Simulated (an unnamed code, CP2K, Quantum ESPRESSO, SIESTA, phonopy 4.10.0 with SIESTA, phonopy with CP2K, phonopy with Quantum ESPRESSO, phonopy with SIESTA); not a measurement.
# RbZnBr3 (Pm-3m): frozen phonons in the unit cell, part 2 of 3

Is this structure of RbZnBr3 (Pm-3m) stable at the zone centre, and do the programs agree?

Quantum ESPRESSO 7.5; DFT PBE, scalar-relativistic, plane waves, JTH PAW pseudopotentials (first level; the others are named where they enter).

So far, highest optical zone-centre mode (no LO-TO term) (cm⁻¹): step 5 (from forces to phonons, Quantum ESPRESSO PBE (own cell)) 116.

The structure was built from a prototype and need not be the compound's stable phase.

### Step 7. Force constants by phonopy, SIESTA PBE DZP

Level of this step: DFT PBE, numerical atomic orbitals (DZP), PseudoDojo norm-conserving pseudopotentials converted to PSML (phonopy 4.10.0 with SIESTA).

phonons.py

```python
import numpy as np
import phonopy

ph = phonopy.load('phonopy_disp.yaml', produce_fc=False, is_nac=False)
f = np.load('forces.npy')
ph.forces = f - f.mean(axis=1, keepdims=True)
ph.produce_force_constants()
ph.symmetrize_force_constants()
ph.run_qpoints([[0, 0, 0]])
print('THz', np.round(ph.qpoints.frequencies[0], 3))
ph.set_irreps([0, 0, 0], degeneracy_tolerance=0.05)
ph.show_irreps()
```

On the command line:

```console
> python phonons.py
```

Output:

```text
THz [-0.863 -0.863 -0.863 -0.    -0.     0.     1.63   1.63   1.63   2.014
  2.014  2.014  3.573  3.573  3.573]

-------------------------------
  Irreducible representations
-------------------------------
q-point: [0. 0. 0.]
Point group: m-3m
Point group at q-point: m-3m

Original rotation matrices:

     1         2         3         4         5         6
 --------  --------  --------  --------  --------  --------
  1  0  0  -1  0  0   0 -1  0   0  1  0  -1  0  0   1  0  0
  0  1  0   0 -1  0   1  0  0  -1  0  0   0 -1  0   0  1  0
  0  0  1   0  0 -1   0  0  1   0  0 -1   0  0  1   0  0 -1

     7         8         9        10        11        12
 --------  --------  --------  --------  --------  --------
  0  1  0   0 -1  0   1  0  0  -1  0  0   0 -1  0   0  1  0
 -1  0  0   1  0  0   0 -1  0   0  1  0  -1  0  0   1  0  0
  0  0  1   0  0 -1   0  0 -1   0  0  1   0  0 -1   0  0  1

    13        14        15        16        17        18
 --------  --------  --------  --------  --------  --------
 -1  0  0   1  0  0   0  1  0   0 -1  0   0  0  1   0  0 -1
  0  1  0   0 -1  0   1  0  0  -1  0  0   1  0  0  -1  0  0
  0  0 -1   0  0  1   0  0 -1   0  0  1   0  1  0   0 -1  0

    19        20        21        22        23        24
 --------  --------  --------  --------  --------  --------
  0  0  1   0  0 -1   0  0  1   0  0 -1   0  0  1   0  0 -1
  0 -1  0   0  1  0  -1  0  0   1  0  0   0  1  0   0 -1  0
  1  0  0  -1  0  0   0 -1  0   0  1  0  -1  0  0   1  0  0

    25        26        27        28        29        30
 --------  --------  --------  --------  --------  --------
  0  0 -1   0  0  1   0  0 -1   0  0  1   0  0 -1   0  0  1
  1  0  0  -1  0  0   0 -1  0   0  1  0  -1  0  0   1  0  0
  0 -1  0   0  1  0  -1  0  0   1  0  0   0  1  0   0 -1  0

    31        32        33        34        35        36
 --------  --------  --------  --------  --------  --------
  0  0 -1   0  0  1   0  1  0   0 -1  0   1  0  0  -1  0  0
[...]
37        38        39        40        41        42
 --------  --------  --------  --------  --------  --------
[...]
43        44        45        46        47        48
 --------  --------  --------  --------  --------  --------
[...]
Transformation matrix:

 1.000  0.000  0.000
 0.000  1.000  0.000
 0.000  0.000  1.000

Rotation matrices after transformation matrix:

     E         i        C4        S4       C4^2       sgh
 --------  --------  --------  --------  --------  --------
[...]
C4        S4       C4^2       sgh       C2        sgd
 --------  --------  --------  --------  --------  --------
[...]
C4^2       sgh       C2        sgd       C3        S6
 --------  --------  --------  --------  --------  --------
[...]
C2        sgd       C3        S6        C4        S4
 --------  --------  --------  --------  --------  --------
[...]
C3        S6        C2        sgd       C3        S6
 --------  --------  --------  --------  --------  --------
[...]
C4        S4        C3        S6        C4        S4
 --------  --------  --------  --------  --------  --------
[...]
0  1  0   0 -1  0   0  0  1   0  0 -1   0  0  1   0  0 -1
  1  0  0  -1  0  0   1  0  0  -1  0  0   0 -1  0   0  1  0

    C3        S6        C2        sgd       C3        S6
 --------  --------  --------  --------  --------  --------
  0 -1  0   0  1  0  -1  0  0   1  0  0   0 -1  0   0  1  0
  0  0  1   0  0 -1   0  0  1   0  0 -1   0  0 -1   0  0  1
 -1  0  0   1  0  0   0  1  0   0 -1  0   1  0  0  -1  0  0

    C2        sgd       C3        S6        C4        S4
 --------  --------  --------  --------  --------  --------
 -1  0  0   1  0  0   0  1  0   0 -1  0   1  0  0  -1  0  0
  0  0 -1   0  0  1   0  0 -1   0  0  1   0  0 -1   0  0  1
  0 -1  0   0  1  0  -1  0  0   1  0  0   0  1  0   0 -1  0

Character table:

  1 (  -0.863): T1u
    ( 3,   0.0) ( 3, 180.0) ( 1,   0.0) ( 1, 180.0) ( 1, 180.0) ( 1,   0.0)
    ( 1,   0.0) ( 1, 180.0) ( 1, 180.0) ( 1,   0.0) ( 1, 180.0) ( 1,   0.0)
    ( 1, 180.0) ( 1,   0.0) ( 1, 180.0) ( 1,   0.0) ( 0,   0.0) ( 0,   0.0)
    ( 1, 180.0) ( 1,   0.0) ( 0,   0.0) ( 0,   0.0) ( 1,   0.0) ( 1, 180.0)
    ( 0,   0.0) ( 0,   0.0) ( 1, 180.0) ( 1,   0.0) ( 0,   0.0) ( 0,   0.0)
    ( 1,   0.0) ( 1, 180.0) ( 0,   0.0) ( 0,   0.0) ( 1,   0.0) ( 1, 180.0)
    ( 0,   0.0) ( 0,   0.0) ( 1, 180.0) ( 1,   0.0) ( 0,   0.0) ( 0,   0.0)
    ( 1, 180.0) ( 1,   0.0) ( 0,   0.0) ( 0,   0.0) ( 1,   0.0) ( 1, 180.0)

  4 (   0.000): T1u
    ( 3,   0.0) ( 3, 180.0) ( 1,   0.0) ( 1, 180.0) ( 1, 180.0) ( 1,   0.0)
    ( 1,   0.0) ( 1, 180.0) ( 1, 180.0) ( 1,   0.0) ( 1, 180.0) ( 1,   0.0)
    ( 1, 180.0) ( 1,   0.0) ( 1, 180.0) ( 1,   0.0) ( 0,   0.0) ( 0,   0.0)
    ( 1, 180.0) ( 1,   0.0) ( 0,   0.0) ( 0,   0.0) ( 1,   0.0) ( 1, 180.0)
    ( 0,   0.0) ( 0,   0.0) ( 1, 180.0) ( 1,   0.0) ( 0,   0.0) ( 0,   0.0)
    ( 1,   0.0) ( 1, 180.0) ( 0,   0.0) ( 0,   0.0) ( 1,   0.0) ( 1, 180.0)
    ( 0,   0.0) ( 0,   0.0) ( 1, 180.0) ( 1,   0.0) ( 0,   0.0) ( 0,   0.0)
    ( 1, 180.0) ( 1,   0.0) ( 0,   0.0) ( 0,   0.0) ( 1,   0.0) ( 1, 180.0)

  7 (   1.630): T2u
[...]
10 (   2.014): T1u
[...]
13 (   3.573): T1u
    ( 3,   0.0) ( 3, 180.0) ( 1,   0.0) ( 1, 180.0) ( 1, 180.0) ( 1,   0.0)
    ( 1,   0.0) ( 1, 180.0) ( 1, 180.0) ( 1,   0.0) ( 1, 180.0) ( 1,   0.0)
    ( 1, 180.0) ( 1,   0.0) ( 1, 180.0) ( 1,   0.0) ( 0,   0.0) ( 0,   0.0)
    ( 1, 180.0) ( 1,   0.0) ( 0,   0.0) ( 0,   0.0) ( 1,   0.0) ( 1, 180.0)
    ( 0,   0.0) ( 0,   0.0) ( 1, 180.0) ( 1,   0.0) ( 0,   0.0) ( 0,   0.0)
    ( 1,   0.0) ( 1, 180.0) ( 0,   0.0) ( 0,   0.0) ( 1,   0.0) ( 1, 180.0)
    ( 0,   0.0) ( 0,   0.0) ( 1, 180.0) ( 1,   0.0) ( 0,   0.0) ( 0,   0.0)
    ( 1, 180.0) ( 1,   0.0) ( 0,   0.0) ( 0,   0.0) ( 1,   0.0) ( 1, 180.0)
```

Numbers from this step:

```yaml
highest_optical_zone_centre_mode_no_lo_to_term: 119.2 cm⁻¹
lowest_optical_zone_centre_mode: -28.8 cm⁻¹
```

No LO-TO term; unit eigenvectors of the mass-weighted matrix. The modes at Γ (shares of kinetic energy by element, %) (negative means imaginary):

| mode | frequency (cm⁻¹) | symmetry | Rb % | Zn % | Br % |
| --- | --- | --- | --- | --- | --- |
| 1 | -28.8 | T1u | 0 | 75 | 25 |
| 2 | -28.8 | T1u | 0 | 75 | 25 |
| 3 | -28.8 | T1u | 0 | 75 | 25 |
| 4 | 0.0 | T1u | 22 | 17 | 61 |
| 5 | 0.0 | T1u | 22 | 17 | 61 |
| 6 | 0.0 | T1u | 22 | 17 | 61 |
| 7 | 54.4 | T2u | 0 | 0 | 100 |
| 8 | 54.4 | T2u | 0 | 0 | 100 |
| 9 | 54.4 | T2u | 0 | 0 | 100 |
| 10 | 67.2 | T1u | 76 | 2 | 22 |
| 11 | 67.2 | T1u | 76 | 2 | 22 |
| 12 | 67.2 | T1u | 76 | 2 | 22 |
| 13 | 119.2 | T1u | 2 | 6 | 92 |
| 14 | 119.2 | T1u | 2 | 6 | 92 |
| 15 | 119.2 | T1u | 2 | 6 | 92 |

The highest optical mode goes from 116 cm⁻¹ in the first level to 119 cm⁻¹ in the same cell.

### Step 8. Side by side: Quantum ESPRESSO PBE JTH PAW 50 (own cell) and SIESTA PBE DZP

Modes are matched by rank at each shared wavevector, so modes of unlike symmetry can be paired where their order differs.

The SIESTA run has an energy shift of 0.02 Ry.

Worked out from the results:

```yaml
root_mean_square_difference: 8.83 cm⁻¹
largest_difference: 16.63 cm⁻¹
```

Mode numbers are those of the first run; the acoustic modes at Γ are left out. Frequencies side by side, by row:

| q (reciprocal lattice) | mode | Quantum ESPRESSO PBE JTH PAW 50 (own cell) (cm⁻¹) | SIESTA PBE DZP (cm⁻¹) |
| --- | --- | --- | --- |
| 0 0 0 | 1 | -26.34 | -28.8 |
| 0 0 0 | 2 | -26.34 | -28.8 |
| 0 0 0 | 3 | -26.34 | -28.8 |
| 0 0 0 | 7 | 50.43 | 54.38 |
| 0 0 0 | 8 | 50.43 | 54.38 |
| 0 0 0 | 9 | 50.43 | 54.38 |
| 0 0 0 | 10 | 50.55 | 67.18 |
| 0 0 0 | 11 | 50.55 | 67.18 |
| 0 0 0 | 12 | 50.55 | 67.18 |
| 0 0 0 | 13 | 115.5 | 119.2 |
| 0 0 0 | 14 | 115.5 | 119.2 |
| 0 0 0 | 15 | 115.5 | 119.2 |

The largest difference on the solved modes is 16.6 cm⁻¹, 14 % of the first level's highest frequency, between 51 and 67 cm⁻¹ as paired by rank.

### Step 9. Displaced cells, SIESTA PBE TZP

Strictly confined atomic orbitals (TZP) keep the basis small; forces then carry an error of the basis and a ripple from the real-space grid.

This step: DFT PBE, numerical atomic orbitals (TZP), PseudoDojo norm-conserving pseudopotentials converted to PSML (SIESTA 5.4.2).

forces.py

```python
import os
import numpy as np
from ase.io import read, write
from ase.units import Rydberg
from ase.calculators.siesta import Siesta
from ase.calculators.siesta.parameters import Species
from glob import glob

def calculator(label):
    return Siesta(label='siesta', directory=label, command='mpirun -n 4 siesta < PREFIX.fdf > PREFIX.out', xc='PBE', basis_set='TZP',
                  energy_shift=0.002 * Rydberg, mesh_cutoff=800 * Rydberg, spin='non-polarized', pseudo_path=os.path.abspath('pseudo'), symlink_pseudos=True,
                  species=[Species(symbol=e, basis_set='TZP', pseudopotential=e + '.psml') for e in ['Rb', 'Zn', 'Br']],
                  fdf_arguments={'kgrid.MonkhorstPack': ['6 0 0 0.0', '0 6 0 0.0', '0 0 6 0.0'], 'SCF.DM.Tolerance': 1e-6, 'MaxSCFIterations': 200, 'SCF.MustConverge': True,
                                 'ElectronicTemperature': '0.1 eV', 'SCF.Mixer.Weight': 0.2, 'SCF.Mixer.History': 8, 'Diag.ParallelOverK': True,
                                 'Grid.CellSampling': ['0.5 0.5 0.0', '0.5 0.0 0.5', '0.0 0.5 0.5']})

forces = []
for name in sorted(glob('POSCAR-*')):
    atoms = read(name, format='vasp')
    atoms.calc = calculator(name.replace('POSCAR', 'disp'))
    forces.append(atoms.get_forces())
    print(name, 'energy', round(atoms.get_potential_energy(), 6), 'eV  largest force', round(float(abs(forces[-1]).max()), 5), 'eV/A', flush=True)
np.save('forces.npy', np.array(forces))
```

POSCAR

```
Rb Zn Br
 1.0000000000000000
     5.3232223000000003    0.0000000000000000    0.0000000000000000
     0.0000000000000000    5.3232223000000003    0.0000000000000000
     0.0000000000000000    0.0000000000000000    5.3232223000000003
 Rb  Zn  Br 
   1   1   3
Direct
  0.0000000000000000  0.0000000000000000  0.0000000000000000
  0.5000000000000000  0.5000000000000000  0.5000000000000000
  0.5000000000000000  0.5000000000000000  0.0000000000000000
  0.5000000000000000  0.0000000000000000  0.5000000000000000
  0.0000000000000000  0.5000000000000000  0.5000000000000000
```

displace.py

```python
import phonopy
from phonopy.interface.calculator import read_crystal_structure, write_supercells_with_displacements

cell, info = read_crystal_structure('POSCAR', interface_mode='vasp')
ph = phonopy.Phonopy(cell, supercell_matrix=[1, 1, 1], primitive_matrix='P')
ph.generate_displacements(distance=0.02)
write_supercells_with_displacements('vasp', ph.supercell, ph.supercells_with_displacements)
ph.save('phonopy_disp.yaml')
print(len(ph.supercells_with_displacements), 'displaced supercells of', len(ph.supercell), 'atoms')
```

On the command line:

```console
> python displace.py
> python forces.py
```

Output:

```text
POSCAR-001 energy -7713.555877 eV  largest force 0.01872 eV/A
POSCAR-002 energy -7713.555931 eV  largest force 0.0313 eV/A
POSCAR-003 energy -7713.555576 eV  largest force 0.05623 eV/A
```

Worked out from the results:

| Property | Result |
| --- | --- |
| net force left over, by displaced cell | 2.00e-5, 3.80e-4, 1.00e-5 eV/Å |

The largest force components lie between 0.019 and 0.056 eV/Å.

### Step 10. From forces to phonons, SIESTA PBE TZP

phonons.py is that of step 7.

On the command line:

```console
> python phonons.py
```

Output:

```text
THz [-0.     0.     0.     0.709  0.709  0.709  1.654  1.654  1.654  1.921
  1.921  1.921  4.102  4.102  4.102]

-------------------------------
  Irreducible representations
-------------------------------
q-point: [0. 0. 0.]
Point group: m-3m
Point group at q-point: m-3m

Original rotation matrices:

     1         2         3         4         5         6
 --------  --------  --------  --------  --------  --------
  1  0  0  -1  0  0   0 -1  0   0  1  0  -1  0  0   1  0  0
  0  1  0   0 -1  0   1  0  0  -1  0  0   0 -1  0   0  1  0
  0  0  1   0  0 -1   0  0  1   0  0 -1   0  0  1   0  0 -1

     7         8         9        10        11        12
 --------  --------  --------  --------  --------  --------
[...]
13        14        15        16        17        18
 --------  --------  --------  --------  --------  --------
[...]
37        38        39        40        41        42
[...]
43        44        45        46        47        48
[...]
Transformation matrix:

 1.000  0.000  0.000
 0.000  1.000  0.000
[...]
C2        sgd       C3        S6        C4        S4
[...]
C3        S6        C2        sgd       C3        S6
[...]
C4        S4        C3        S6        C4        S4
[...]
C3        S6        C2        sgd       C3        S6
 --------  --------  --------  --------  --------  --------
[...]
C2        sgd       C3        S6        C4        S4
 --------  --------  --------  --------  --------  --------
[...]
0  0 -1   0  0  1   0  0 -1   0  0  1   0  0 -1   0  0  1
  0 -1  0   0  1  0  -1  0  0   1  0  0   0  1  0   0 -1  0

Character table:

  1 (  -0.000): T1u
    ( 3,   0.0) ( 3, 180.0) ( 1,   0.0) ( 1, 180.0) ( 1, 180.0) ( 1,   0.0)
    ( 1,   0.0) ( 1, 180.0) ( 1, 180.0) ( 1,   0.0) ( 1, 180.0) ( 1,   0.0)
    ( 1, 180.0) ( 1,   0.0) ( 1, 180.0) ( 1,   0.0) ( 0,   0.0) ( 0,   0.0)
[...]
4 (   0.709): T1u
[...]
7 (   1.654): T2u
[...]
10 (   1.921): T1u
[...]
13 (   4.102): T1u
[...]
( 0,   0.0) ( 0,   0.0) ( 1, 180.0) ( 1,   0.0) ( 0,   0.0) ( 0,   0.0)
    ( 1, 180.0) ( 1,   0.0) ( 0,   0.0) ( 0,   0.0) ( 1,   0.0) ( 1, 180.0)
```

Numbers from this step:

- highest optical zone-centre mode (no LO-TO term): 136.8 cm⁻¹
- lowest optical zone-centre mode: 23.66 cm⁻¹

No LO-TO term; unit eigenvectors of the mass-weighted matrix. Modes at Γ, with each element's share of the kinetic energy:

| mode | frequency (cm⁻¹) | symmetry | Rb % | Zn % | Br % |
| --- | --- | --- | --- | --- | --- |
| 1 | 0.0 | T1u | 22 | 17 | 61 |
| 2 | 0.0 | T1u | 22 | 17 | 61 |
| 3 | 0.0 | T1u | 22 | 17 | 61 |
| 4 | 23.7 | T1u | 7 | 69 | 24 |
| 5 | 23.7 | T1u | 7 | 69 | 24 |
| 6 | 23.7 | T1u | 7 | 69 | 24 |
| 7 | 55.2 | T2u | 0 | 0 | 100 |
| 8 | 55.2 | T2u | 0 | 0 | 100 |
| 9 | 55.2 | T2u | 0 | 0 | 100 |
| 10 | 64.1 | T1u | 71 | 0 | 29 |
| 11 | 64.1 | T1u | 71 | 0 | 29 |
| 12 | 64.1 | T1u | 71 | 0 | 29 |
| 13 | 136.8 | T1u | 0 | 14 | 86 |
| 14 | 136.8 | T1u | 0 | 14 | 86 |
| 15 | 136.8 | T1u | 0 | 14 | 86 |

Displacements in mode 6 (23.7 cm⁻¹), the largest set to 1:
```
Rb1  0.03 -0.02 -0.28
Zn2 -0.11  0.08  1.00
Br3  0.04 -0.03  0.18
Br4  0.04  0.01 -0.35
Br5 -0.02 -0.03 -0.35
```

Displacements in mode 14 (136.8 cm⁻¹), the largest set to 1:
```
Rb1  0.00  0.01  0.05
Zn2  0.00 -0.16 -0.49
Br3  0.00 -0.10  1.00
Br4  0.00  0.32 -0.33
Br5  0.00 -0.10 -0.33
```

The highest optical mode goes from 116 cm⁻¹ in the first level to 137 cm⁻¹ in the same cell. The imaginary modes of the first level are gone.

### Step 11. Side by side: Quantum ESPRESSO PBE JTH PAW 50 (own cell) and SIESTA PBE TZP

Modes are paired by rank here, not by symmetry.

The SIESTA run has an energy shift of 0.002 Ry.

Numbers from this step:

```
root-mean-square difference : 28.1 cm⁻¹
largest difference          : 50 cm⁻¹
```

Mode numbers are those of the first run; the acoustic modes at Γ are left out. Frequencies side by side, by row:

| q (reciprocal lattice) | mode | Quantum ESPRESSO PBE JTH PAW 50 (own cell) (cm⁻¹) | SIESTA PBE TZP (cm⁻¹) |
| --- | --- | --- | --- |
| 0 0 0 | 1 | -26.34 | 23.66 |
| 0 0 0 | 2 | -26.34 | 23.66 |
| 0 0 0 | 3 | -26.34 | 23.66 |
| 0 0 0 | 7 | 50.43 | 55.16 |
| 0 0 0 | 8 | 50.43 | 55.16 |
| 0 0 0 | 9 | 50.43 | 55.16 |
| 0 0 0 | 10 | 50.55 | 64.07 |
| 0 0 0 | 11 | 50.55 | 64.07 |
| 0 0 0 | 12 | 50.55 | 64.07 |
| 0 0 0 | 13 | 115.5 | 136.8 |
| 0 0 0 | 14 | 115.5 | 136.8 |
| 0 0 0 | 15 | 115.5 | 136.8 |

The largest difference on the solved modes is 50.0 cm⁻¹, 43 % of the first level's highest frequency, between 26i and 24 cm⁻¹ as paired by rank.

### Step 12. Forces on displaced atoms, CP2K GFN1-xTB

Extended tight binding keeps a minimal basis and fitted matrix elements, to save cost against DFT; its parameters were fitted to molecules.

This step: GFN1-xTB tight binding, periodic (CP2K 2026.2).

forces.py

```python
import os
import numpy as np
from ase.io import read, write
from ase.calculators.cp2k import CP2K
from glob import glob

INP = '''&FORCE_EVAL
 &DFT
  &QS
   METHOD xTB
   EPS_DEFAULT 1E-12
   &XTB
    GFN_TYPE 1
    DO_EWALD T
    CHECK_ATOMIC_CHARGES F
   &END
  &END
  &POISSON
   &EWALD
    EWALD_TYPE SPME
    ALPHA 1.0
    GMAX 75
   &END
  &END
  &KPOINTS
   SCHEME MONKHORST-PACK 6 6 6
   GAMMA_CENTERED T
  &END
  &SCF
   EPS_SCF 1E-6
   SCF_GUESS ATOMIC
   ADDED_MOS 10
   &DIAGONALIZATION
   &END
   &MIXING
    METHOD BROYDEN_MIXING
    ALPHA 0.2
    NBUFFER 10
   &END
   &SMEAR
    METHOD FERMI_DIRAC
    ELECTRONIC_TEMPERATURE 1160
   &END
  &END
 &END
&END'''

def calculator(label):
    return CP2K(command='mpirun -n 4 cp2k.psmp -s', label=label, xc=None, basis_set=None, basis_set_file=None, potential_file=None,
                pseudo_potential=None, cutoff=None, max_scf=200, poisson_solver=None, stress_tensor=False, print_level='MEDIUM', inp=INP)

forces = []
for name in sorted(glob('POSCAR-*')):
    atoms = read(name, format='vasp')
    atoms.calc = calculator(name.replace('POSCAR', 'disp'))
    forces.append(atoms.get_forces())
    print(name, 'energy', round(atoms.get_potential_energy(), 6), 'eV  largest force', round(float(abs(forces[-1]).max()), 5), 'eV/A', flush=True)
    atoms.calc.close()
np.save('forces.npy', np.array(forces))
```

POSCAR is that of step 9.

displace.py: that of step 9 with these lines changed.

```diff
@@ -5,3 +5,3 @@
 ph = phonopy.Phonopy(cell, supercell_matrix=[1, 1, 1], primitive_matrix='P')
-ph.generate_displacements(distance=0.02)
+ph.generate_displacements(distance=0.03)
 write_supercells_with_displacements('vasp', ph.supercell, ph.supercells_with_displacements)
```

On the command line:

```console
> python displace.py
> python forces.py
```

Output:

```text
POSCAR-001 energy -353.72197 eV  largest force 0.01622 eV/A
POSCAR-002 energy -353.722078 eV  largest force 0.0253 eV/A
POSCAR-003 energy -353.721355 eV  largest force 0.06049 eV/A
```

Worked out from the results:

* net force left over, by displaced cell: 0, 0, 0 eV/Å

The largest force components lie between 0.016 and 0.060 eV/Å.

[end of part 2 of 3]

[Host names and launcher messages were left out of these logs when they were recorded.]

[Logs are printed without paths, hosts, clocks, repeated set-up lines and the standing remarks that a program may print on its own settings, such as how far it seeks lower states.]

[Hosts, paths, dates, database ids (printed as entryN), source tags and the programs' standing remarks are cut or masked in the printed files.]
